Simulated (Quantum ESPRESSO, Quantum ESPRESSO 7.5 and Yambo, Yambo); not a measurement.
## Beyond one shot: SnS2 (1T monolayer)

Wanted: G0W0 and self-consistent gaps of SnS2 (1T monolayer).

Calculated with Quantum ESPRESSO 7.5 and Yambo 5.3.0; PBE and many-body steps on it, plane waves.

### Step 1. Starting point

The cell holds 3 atoms: 1 Sn and 2 S. Its edges and angles: a = 3.705 Å, b = 3.705 Å, c = 15.000 Å, α = 90.0°, β = 90.0°, γ = 120.0°. Vacuum lies along c.

Coordinates:

```cif
data_structure
_symmetry_space_group_name_H-M 'P 1'
_symmetry_Int_Tables_number 1
_cell_length_a 3.7050
_cell_length_b 3.7050
_cell_length_c 15.0000
_cell_angle_alpha 90.000
_cell_angle_beta 90.000
_cell_angle_gamma 120.000
_cell_volume 178.32
loop_
_atom_site_label
_atom_site_type_symbol
_atom_site_fract_x
_atom_site_fract_y
_atom_site_fract_z
_atom_site_occupancy
Sn1 Sn 0.00000 0.00000 0.50000 1
S2 S 0.33333 0.66667 0.59869 1
S3 S 0.66667 0.33333 0.40131 1
```

The structure was relaxed with PBE. The runs that relaxed it are not among those shown.

### Step 2. Empty states on the mesh, 6×6×1 mesh, 100 bands

This step: Quantum ESPRESSO 7.5; DFT, PBE, plane waves, norm-conserving pseudopotentials.

The sums over transitions need many empty states on a uniform mesh; this step solves for them.

pw.in reads:

```
&control
  calculation = 'nscf'
  prefix = 'x'
  outdir = 'o'
  pseudo_dir = 'pseudo'
/
&system
  ibrav = 0
  nat = 3
  ntyp = 2
  ecutwfc = 84.0
  nbnd = 100
  force_symmorphic = .true.
/
&electrons
  conv_thr = 1e-9
  electron_maxstep = 80
  diago_full_acc = .true.
  diago_thr_init = 5e-6
/
ATOMIC_SPECIES
  Sn 118.71 Sn.upf
  S 32.06 S.upf
CELL_PARAMETERS angstrom
  3.7049653997 0.0000000001 0.0000000000
  -1.8524826999 3.2085941562 0.0000000000
  0.0000000000 0.0000000000 15.0000000000
ATOMIC_POSITIONS crystal
  Sn 0.0000000000 0.0000000000 0.5000000000
  S 0.3333333333 0.6666666667 0.5986856622
  S 0.6666666667 0.3333333333 0.4013143378
K_POINTS automatic
  6 6 1 0 0 0
```

Run with:

```sh
$ OMP_NUM_THREADS=1 mpirun -n 4 pw.x -nk 4 -in pw.in > pw.out
```

What it wrote:

```text
Program PWSCF v.7.5 starts

     This program is part of the open-source Quantum ESPRESSO suite
     for quantum simulation of materials; please cite
         "P. Giannozzi et al., J. Phys.:Condens. Matter 21 395502 (2009);
         "P. Giannozzi et al., J. Phys.:Condens. Matter 29 465901 (2017);
         "P. Giannozzi et al., J. Chem. Phys. 152 154105 (2020);
     in publications or presentations arising from this work. More details at

     Atomic positions and unit cell read from directory:
     o/x.save/

     Message from routine setup:
[...]
k =-0.0000 0.3849 0.0000 ( 15634 PWs)   bands (ev):

[...]
28.5430  29.0192  29.4857  29.5088  30.2677  30.2734  30.7127  30.7939
    31.1760  31.2667  31.8669  32.2465  32.2542  32.6290  33.2187  33.5147
    33.5357  33.7321  33.7390  34.2215

          k = 0.0000-0.5774 0.0000 ( 15632 PWs)   bands (ev):

     [... further k-points ...]

     highest occupied, lowest unoccupied level (ev):    -1.4729    0.0902

     XML data file, pseudopotentials, collected wavefunctions

=------------------------------------------------------------------------------=
   JOB DONE.
=------------------------------------------------------------------------------=
```

The job ended after 42 s (4 MPI ranks of Arm Neoverse V1, shared host; peak memory 0.89 GiB; 2.8 min of CPU time).

This step gave:

* gap: 1.563 eV
* k of the valence top: 0, 0.1667, 0
* k of the conduction bottom: 0, -0.5, 0
* least direct gap: 1.797 eV
* k points computed: 7
* lowest point of the top converged band, above the valence top: 34.55 eV

On this mesh the gap is 1.563 eV.

The density comes from a self-consistent run that is not shown.

### Step 3. Conversion and set-up

This step: Yambo 5.3.0; conversion and set-up on PBE, plane waves, norm-conserving pseudopotentials.

The states are converted to the many-body program's format and the q mesh is built.

Run with:

```sh
$ (cd o/x.save; p2y > p2y.log; mv SAVE ../..); yambo > setup.log
```

What it wrote:

```text
 Yambo, version 5.3.0

 [02] CORE Variables Setup
 =========================

  [02.01] Unit cells
  ==================

  Cell kind             :  HCP
  Atoms in the cell     :  Sn  S
  number of Sn atoms    :  1
  number of S  atoms    :  2

  List of atomic masses
  Mass of Sn    :  118.7100
  Mass of S     :  32.06000

  List of atomic coordinates    : [cc]
  Sn1       :   0.00000   0.00000  14.17295  order 1
  S1       : -0.41306E-09   4.0422       16.970      order 2
  S2       :   3.50068   2.02112  11.37561  order 3

[...]
BZ  Q-points                                      :   36

 K/Q-points units:
 rlu = crystal or reduced units; cc = cartesian coordinates; iku = interal k-units

 Q [1]          [rlu]:  0.000000  0.000000  0.000000
 Q [2]          [rlu]:  0.13410E-16  0.16667       0.0000
 Q [3]          [rlu]:  0.26820E-16  0.33333       0.0000
 Q [4]          [rlu]: -0.40230E-16 -0.50000       0.0000
 Q [5]          [rlu]:  0.166667  0.166667  0.000000
 Q [6]          [rlu]:  0.166667  0.333333  0.000000
 Q [7]          [rlu]:  0.333333  0.333333  0.000000

  [03.01] X indexes
  =================

   [03.01.01] Sigma indexes
   ========================

 [06] Game Over & Game summary
```

### Step 4. G0W0

G0W0 replaces the xc potential by the self-energy, built once from these orbitals. Only a window of levels is corrected, while the sums run over the empty bands that the input names.

This step: G0W0 on PBE, plane waves, norm-conserving pseudopotentials.

gw1.in reads:

```
HF_and_locXC
gw0
dyson
ppa
em1d
rim_cut
rim_w
RandQpts= 3000000
RandGvec= 100 RL
CUTGeo= "slab z"
RandGvecW= 9 RL
EXXRLvcs= 84 Ry
VXCRLvcs= 336 Ry
Chimod= "HARTREE"
% BndsRnXp
 1 | 100 |
%
NGsBlkXp= 8 Ry
% LongDrXp
 1 | 1 | 0 |
%
% GbndRnge
 1 | 100 |
%
DysSolver= "n"
ExtendOut
PPAPntXp= 27.21138 eV
% QPkrange
 1 | 7 | 10 | 22 |
%
```

Run with:

```sh
$ OMP_NUM_THREADS=1 mpirun -n 4 yambo -F gw1.in -J gw1 -C gw1 > gw1.log
```

What it wrote:

```text
 Yambo, version 5.3.0

 [02] CORE Variables Setup
 =========================

  [... cell, symmetries and grids as in the set-up ...]

  [02.05] Energies & Occupations
  ==============================

  [X] === General ===
  [X] Electronic Temperature                        :  0.000000  0.000000 [eV K]
  [X] Bosonic    Temperature                        :  0.000000  0.000000 [eV K]
  [X] Finite Temperature mode                       : no
  [X] El. density                                   :  0.19067E+24 [cm-3]
  [X] Fermi Level                                   : -1.472908 [eV]

  [X] === Gaps and Widths ===
  [X] Conduction Band Min                           :  1.563148 [eV]
  [X] Valence Band Max                              :  0.000000 [eV]
  [X] Filled Bands                                  :  17
  [X] Empty Bands                                   :   18  100
  [X] Direct Gap                                    :  1.797267 [eV]
  [X] Direct Gap localized at k                     :   4
  [X] Indirect Gap                                  :  1.563148 [eV]
  [X] Indirect Gap between kpts                     :   2   4
  [X] Last valence band width                       :  0.560806 [eV]
  [X] 1st conduction band width                     :  1.274000 [eV]

 [03] Transferred momenta grid and indexing
 ==========================================

 IBZ Q-points                                      :   7
 BZ  Q-points                                      :   36

 K/Q-points units:
 rlu = crystal or reduced units; cc = cartesian coordinates; iku = interal k-units

 Q [1]          [rlu]:  0.000000  0.000000  0.000000
 Q [2]          [rlu]:  0.13410E-16  0.16667       0.0000
 Q [3]          [rlu]:  0.26820E-16  0.33333       0.0000
 Q [4]          [rlu]: -0.40230E-16 -0.50000       0.0000
 Q [5]          [rlu]:  0.166667  0.166667  0.000000
 Q [6]          [rlu]:  0.166667  0.333333  0.000000
 Q [7]          [rlu]:  0.333333  0.333333  0.000000

 [04] Coloumb potential Random Integration (RIM)
 ===============================================

 Performing RIM of v_slab

  [04.01] RIM initialization
  ==========================

  * Diagonal components only detected *

  8 x (sBL volume)        :  0.045808 [a.u.]
  sBZ random points       :  3000000
  Points outside the sBZ  :  24000829
  RL volume               :  0.206136 [a.u.]
  Integrated volume       :  0.206128 [a.u.]

  [04.02] RIM integrals
  =====================

  Gamma point sphere radius             :  0.040553 [a.u.]
  Points outside the sphere             :  2398884
  [Int_sBZ(q=0) 1/q^2]*(Vol_sBZ)^(-1/3) =:  7.515217
                                 should be <:  7.795600

  Summary of Coulomb integrals for non-metallic bands |Q|[au] RIM/Bare

  Q [1] 0.100000E-4 0.964033 * Q [2] 0.172709 1.010439
  Q [5] 0.299141 1.028269 * Q [3] 0.345418 1.025741
  Q [6] 0.456945 1.018321 * Q [4] 0.518127 1.014873
  Q [7] 0.598282 1.011508
  Non-periodic chartesian directions : none
  Optical renormalization            :  28.34589 [au]
  Polarizability dimension           : length

 [05] Coloumb potential CutOffslab
 =================================

 Cut directionsZ
 Slab Cutoff:Z
 Symmetry test passed : yes

 [06] Dipoles
 ============

  [06.01] Setup: observables and procedures
  =========================================

  [WARNING] [x,Vnl] slows the Dipoles computation. To neglect it rename the ns.kb_pp file

 [07] Dynamic Dielectric Matrix (PPA)
 ====================================

 [WR./gw1//ndb.pp]---------------------------------------------------------------
  Brillouin Zone Q/K grids (IBZ/BZ)                :    7   36    7   36
  RL vectors                                       :  18639 [WF]
  Coulomb cutoff potential                         : slab z
  Electronic Temperature                           :  0.000000 [K]
  Bosonic    Temperature                           :  0.000000 [K]
  PPA    diel. fun.  energies                      : Perdew, Burke & Ernzerhof(X)+Perdew, Burke & Ernzerhof(C)
[...]
<11|nlXC|11> = -21.20788 -0.22524E-16 <11|lXC|11> = -13.50237 -0.29503E-17
 <12|nlXC|12> = -17.16181 -0.27083E-17 <12|lXC|12> = -12.91566  0.44441E-29
 <13|nlXC|13> = -15.54416  0.20321E-16 <13|lXC|13> = -12.20248  0.28183E-30
 <14|nlXC|14> = -16.03819  0.40791E-18 <14|lXC|14> = -13.33300 -0.18882E-15
 <15|nlXC|15> = -16.03818 -0.32380E-17 <15|lXC|15> = -13.33299  0.37763E-15
[...]
Corrections @ K [2] :  [eV]
[...]
Corrections @ K [3] :  [eV]
[...]
Corrections @ K [4] :  [eV]
[...]
Corrections @ K [5] :  [eV]
[...]
Corrections @ K [6] :  [eV]
[...]
Corrections @ K [7] :  [eV]
[...]
<20|nlXC|20> = -6.438555  0.56443E-19 <20|lXC|20> = -11.19902  0.94408E-16
 <21|nlXC|21> = -7.100564 -0.43304E-18 <21|lXC|21> = -12.72636  0.29480E-28
 <22|nlXC|22> = -4.225951 -0.95528E-18 <22|lXC|22> = -8.921585  0.47204E-16

  [08.01] Hartree-Fock occupations report
  =======================================

  [Hartree-Fock] === General ===
  [Hartree-Fock] Electronic Temperature             :  0.000000  0.000000 [eV K]
  [Hartree-Fock] Bosonic    Temperature             :  0.000000  0.000000 [eV K]
  [Hartree-Fock] Finite Temperature mode            : no
  [Hartree-Fock] El. density                        :  0.19067E+24 [cm-3]
  [Hartree-Fock] Fermi Level                        : -1.472908 [eV]

  [Hartree-Fock] === Gaps and Widths ===
  [Hartree-Fock] Conduction Band Min                :  4.971075 [eV]
  [Hartree-Fock] Valence Band Max                   : -2.493056 [eV]
  [Hartree-Fock] Filled Bands                       :  17
  [Hartree-Fock] Empty Bands                        :   18  100
  [Hartree-Fock] Direct Gap                         :  7.855063 [eV]
  [Hartree-Fock] Direct Gap localized at k          :   4
  [Hartree-Fock] Indirect Gap                       :  7.464131 [eV]
  [Hartree-Fock] Indirect Gap between kpts          :   2   4
  [Hartree-Fock] Last valence band width            :  1.125986 [eV]
  [Hartree-Fock] 1st conduction band width          :  1.698684 [eV]

 [09] Dyson equation: Newton solver
 ==================================

  [09.01] RIM-W interpolation
  ===========================

  [WARNING] RIM-W works only for 2D semiconductors with slab cutoff
  Found compatible q grid: 2D
  q_min[ 1 ]:  0.16667      0.16015E-11   0.0000     [rlu]
   0.166667  0.083333  0.000000 [iku]
  q_min[ 2 ]:  0.43907E-11  0.16667       0.0000     [rlu]
  -0.80364E-12  0.16667       0.0000     [iku]
  G-vectors :   9
  G-vectors loaded:   63
  Number of interpolated frequencies:  2

  Evaluating coefficients q = 0
  Evaluating coefficients q = 0

  [09.02] RIM-W integrals
  =======================

  8 x (sBL volume)        :  0.045808 [a.u.]
  sBZ random points       :  3000000
  Points outside the sBZ  :  24000829
  RL volume               :  0.206136 [a.u.]
  Integrated volume       :  0.206128 [a.u.]

  [09.03] RIM integrals
  =====================

  Comparison between head Wc = W - v averages: < Wc > [au] RIM-W/RIM

   < -Wc [Q = 1] > 0.287012E-1 0.269432E-4 * < -Wc [Q = 2] > 0.005041 0.004863
   < -Wc [Q = 3] > 0.958108E-3 0.940380E-3 * < -Wc [Q = 4] > 0.330958E-3 0.327312E-3
   < -Wc [Q = 5] > 0.001386 0.001358 * < -Wc [Q = 6] > 0.469721E-3 0.464971E-3
   < -Wc [Q = 7] > 0.228821E-3 0.227647E-3

  Comparison between head Wc = W - v averages: < Wc > [au] RIM-W/RIM

   < -Wc [G = 1,G`=0] > 0.287012E-1 0.269432E-4 * < -Wc [G = 2,G`=0] >-0.001883 0.000000
   < -Wc [G = 3,G`=0] >-0.001883 0.000000 * < -Wc [G = 4,G`=0] > 0.746124E-5  0.00000
   < -Wc [G = 5,G`=0] > 0.747896E-5  0.00000 * < -Wc [G = 6,G`=0] > 0.135948E-3  0.00000
   < -Wc [G = 7,G`=0] > 0.135928E-3  0.00000 * < -Wc [G = 8,G`=0] >-0.291925E-4  0.00000
   < -Wc [G = 9,G`=0] >-0.291909E-4  0.00000

 [10] G0W0 (W PPA)
 =================

 [  GW  ] Bands range     :    1  100
 [GW/PPA] G damping       :  0.100000 [eV]

 QP @ state[ 1 ] K range:   1   7
 QP @ state[ 1 ] b range:  10  22

  Sc/G bands                                       :    1  100
  Sc/G damping                                     :  0.100000 ev
  Sc bands terminator                              : no
  Sx RL components                                 :  15665

  QP @ state[ 1 ] K range                          :   1   7
  QP @ state[ 1 ] b range                          :  10  22
  GF energies kind                                 : Perdew, Burke & Ernzerhof(X)+Perdew, Burke & Ernzerhof(C)
  GF WF`s kind                                     : Perdew, Burke & Ernzerhof(X)+Perdew, Burke & Ernzerhof(C)
  Xs energies kind                                 : Perdew, Burke & Ernzerhof(X)+Perdew, Burke & Ernzerhof(C)
  Xs WF`s kind                                     : Perdew, Burke & Ernzerhof(X)+Perdew, Burke & Ernzerhof(C)

 [14] Game Over & Game summary
```

This step gave:

| Item | Value |
| --- | --- |
| G0W0 gap on the mesh | 3.117 eV |
| starting gap on the mesh | 1.563 eV |
| k of the valence top | 0, 0.1667, 0 |
| k of the conduction bottom | 0, -0.5, 0 |
| least direct G0W0 gap on the computed points | 3.400 eV |
| Z at the valence top | 0.7560 |
| Z at the conduction bottom | 0.7826 |

The gap on the mesh goes from 1.56 eV to 3.12 eV, a correction of +1.55 eV.

### Step 5. evGW0, cycle 1

This step: evGW0 on PBE, plane waves, norm-conserving pseudopotentials.

gw2.in, as its differences from gw1.in of step 4:

```diff
@@ -30 +30,2 @@
 %
+GfnQPdb= "E < ./gw1/ndb.QP"
```

Run with:

```sh
$ OMP_NUM_THREADS=1 mpirun -n 4 yambo -F gw2.in -J gw2,gw1_W -C gw2 > gw2.log
```

What it wrote:

```text
 Yambo, version 5.3.0

 [02] CORE Variables Setup
 =========================

  [... cell, symmetries and grids as in the set-up ...]

  [02.05] Energies & Occupations
  ==============================

  [X] === General ===
  [X] Electronic Temperature                        :  0.000000  0.000000 [eV K]
  [X] Bosonic    Temperature                        :  0.000000  0.000000 [eV K]
  [X] Finite Temperature mode                       : no
  [X] El. density                                   :  0.19067E+24 [cm-3]
  [X] Fermi Level                                   : -1.472908 [eV]

  [X] === Gaps and Widths ===
  [X] Conduction Band Min                           :  1.563148 [eV]
  [X] Valence Band Max                              :  0.000000 [eV]
  [X] Filled Bands                                  :  17
  [X] Empty Bands                                   :   18  100
  [X] Direct Gap                                    :  1.797267 [eV]
  [X] Direct Gap localized at k                     :   4
  [X] Indirect Gap                                  :  1.563148 [eV]
  [X] Indirect Gap between kpts                     :   2   4
  [X] Last valence band width                       :  0.560806 [eV]
  [X] 1st conduction band width                     :  1.274000 [eV]

 [03] Transferred momenta grid and indexing
 ==========================================

 IBZ Q-points                                      :   7
 BZ  Q-points                                      :   36

 K/Q-points units:
 rlu = crystal or reduced units; cc = cartesian coordinates; iku = interal k-units

 Q [1]          [rlu]:  0.000000  0.000000  0.000000
 Q [2]          [rlu]:  0.13410E-16  0.16667       0.0000
 Q [3]          [rlu]:  0.26820E-16  0.33333       0.0000
[...]
[G+QP] Indirect Gap                               :  3.117005 [eV]
  [G+QP] Indirect Gap between kpts                  :   2   4
  [G+QP] Last valence band width                    :  0.724889 [eV]
  [G+QP] 1st conduction band width                  :  1.403223 [eV]

  [coarse-grid] Minimum Bare Gap        [ev]:  1.563148
  [coarse-grid] Minimum Gap Correction  [ev]:  1.553857

  Eqp @ K [1]
  -120.2077  -79.0100  -79.0100  -79.0074  -19.5898  -19.5898  -19.5590  -19.5374
  -19.53739 -12.45399 -10.95993  -4.78257  -0.98623  -0.48810  -0.48838  -0.08967
  -0.089768  3.853537  5.270231  7.146453  7.146346  6.963830  8.189760  9.604535
[...]
Eqp @ K [2]
[...]
Eqp @ K [3]
[...]
Eqp @ K [4]
[...]
Eqp @ K [5]
[...]
Eqp @ K [6]
[...]
Eqp @ K [7]
[...]
10.92877  12.44508  12.44508  12.57110  12.57110  12.81985  13.96393  13.96393
   14.15811  14.39046  14.39046  14.58217  16.71811  16.71811  17.15738  17.15738

 [08] Dipoles
 ============

  [08.01] Setup: observables and procedures
  =========================================

 [09] Dynamic Dielectric Matrix (PPA)
 ====================================

  Sc/G bands                                       :    1  100
  Sc/G damping                                     :  0.100000 ev
  Sc bands terminator                              : no
  Sx RL components                                 :  15665

  QP @ state[ 1 ] K range                          :   1   7
  QP @ state[ 1 ] b range                          :  10  22
  GF energies kind                                 : Perdew, Burke & Ernzerhof(X)+Perdew, Burke & Ernzerhof(C)+ E < ./gw1/ndb.QP + @E Fit
  GF WF`s kind                                     : Perdew, Burke & Ernzerhof(X)+Perdew, Burke & Ernzerhof(C)
  Xs energies kind                                 : Perdew, Burke & Ernzerhof(X)+Perdew, Burke & Ernzerhof(C)
  Xs WF`s kind                                     : Perdew, Burke & Ernzerhof(X)+Perdew, Burke & Ernzerhof(C)

 [16] Game Over & Game summary
```

This step gave:

```yaml
quasiparticle_gap_on_the_mesh: 3.301 eV
gap_of_the_density_functional_on_the_mesh: 1.563 eV
k_of_the_valence_top: 0, 0.1667, 0
k_of_the_conduction_bottom: 0, -0.5, 0
least_direct_quasiparticle_gap_on_the_computed_points: 3.591 eV
z_at_the_valence_top: 0.7612
z_at_the_conduction_bottom: 0.8081
```

Against G0W0 in Yambo (6×6×1 mesh, 100 bands, screening to 108.8 eV, Godby-Needs plasmon pole), the gap moves by +0.184 eV.

The program's own table gives 3.599 eV, which is too large where the input levels are shifted: this version takes Σc at the unshifted level E₀, yet steps from the shifted one. The value above is the Newton step from E₀, E₀ + Z(Σc + Σx − Vxc), rebuilt from the printed columns.

[end of part 1 of 2]

[Paths, hosts, dates, memory and timing lines, banners, echoed tables and standing remarks are left out of the program output.]

[Logs are printed without paths, hosts, clocks, repeated set-up lines and the standing remarks that a program may print on its own settings, such as how far it seeks lower states.]

[Runs of the session that timed out or met a known fault of the program may be left out.]

[Hosts, paths, dates, database ids (printed as entryN), source tags and the programs' standing remarks are cut or masked in the printed files.]
